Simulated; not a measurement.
The crystal is GaS/GaS (GaSe type multilayer).

The cell holds 8 atoms: 4 Ga and 4 S. Its edges and angles: a = 3.593 Å, b = 3.593 Å, c = 47.900 Å, α = 90.0°, β = 90.0°, γ = 120.0°. Regions: layer 1 (GaS), 4 atoms (2 Ga and 2 S); layer 2 (GaS), 4 atoms (2 Ga and 2 S). Vacuum lies along c.

```xyz
8
Lattice="3.5926 0.0000 0.0000 -1.7963 3.1113 0.0000 0.0000 0.0000 47.9000" Properties=species:S:1:pos:R:3
Ga    0.0000    2.0742   21.3095
Ga    0.0000    2.0742   18.8600
S     1.7963    1.0371   22.3972
S     1.7963    1.0371   17.7684
Ga    1.7963    1.0371   29.0400
Ga    1.7963    1.0371   26.5905
S     0.0000    2.0742   30.1316
S     0.0000    2.0742   25.5028
```

The structure was relaxed with PBE-D3(BJ). The runs that relaxed it are not among those shown.

Gaps computed with an electronic-structure code without a self-energy: PBE 2.08 eV and HSE06 2.81 eV.

Estimate the G0W0@PBE gap with 6×6×1 mesh, 712 empty bands, screening to 70 eV, PAW set soft_1 files.

About 3.07 eV: on its mesh the run moves the gap from 2.11 eV by +0.99 eV, and the mesh misses the edges by 0.03 eV. Among the scalar-relativistic levels given, HSE06 is nearest (−0.26 eV). Bands and cutoff are finite, so the gap is not at the basis limit. The miss can reach some tenths of an eV and take either sign; the mesh is an error of its own. The mesh in the plane is coarse for a sheet; gap and any exciton binding can still move on denser ones. The many-body steps are scalar-relativistic: spin-orbit coupling is not in them.

Wall times of the underlying runs (GaS, 8 atoms, k-mesh 6×6×1, cutoff 420 eV), all on 1 × NVIDIA H100 80GB HBM3 (shared by up to 6 runs) with 3 threads of AMD EPYC 7R13 (Zen 3), shared host:

| run | level | empty bands | screening cutoff | frequencies | wall time |
| --- | --- | --- | --- | --- | --- |
| SCF and bands | PBE | – | – | – | 6.8 s |
| G0W0 | PBE | 712 | 70 eV | contour deformation | 55 s |
| SCF and bands | HSE06 | – | – | – | 45 s |

[Paths, hosts, dates, memory and timing lines, banners, echoed tables and standing remarks are left out of the program output.]

[Logs are printed without paths, hosts, clocks, repeated set-up lines and the standing remarks that a program may print on its own settings, such as how far it seeks lower states.]

[Runs of the session that timed out or met a known fault of the program may be left out.]

[Cells called generated may have been cut or substituted from an entry of the Crystallography Open Database or the Materials Project.]

[Hosts, paths, dates, database ids (printed as entryN), source tags and the programs' standing remarks are cut or masked in the printed files.]
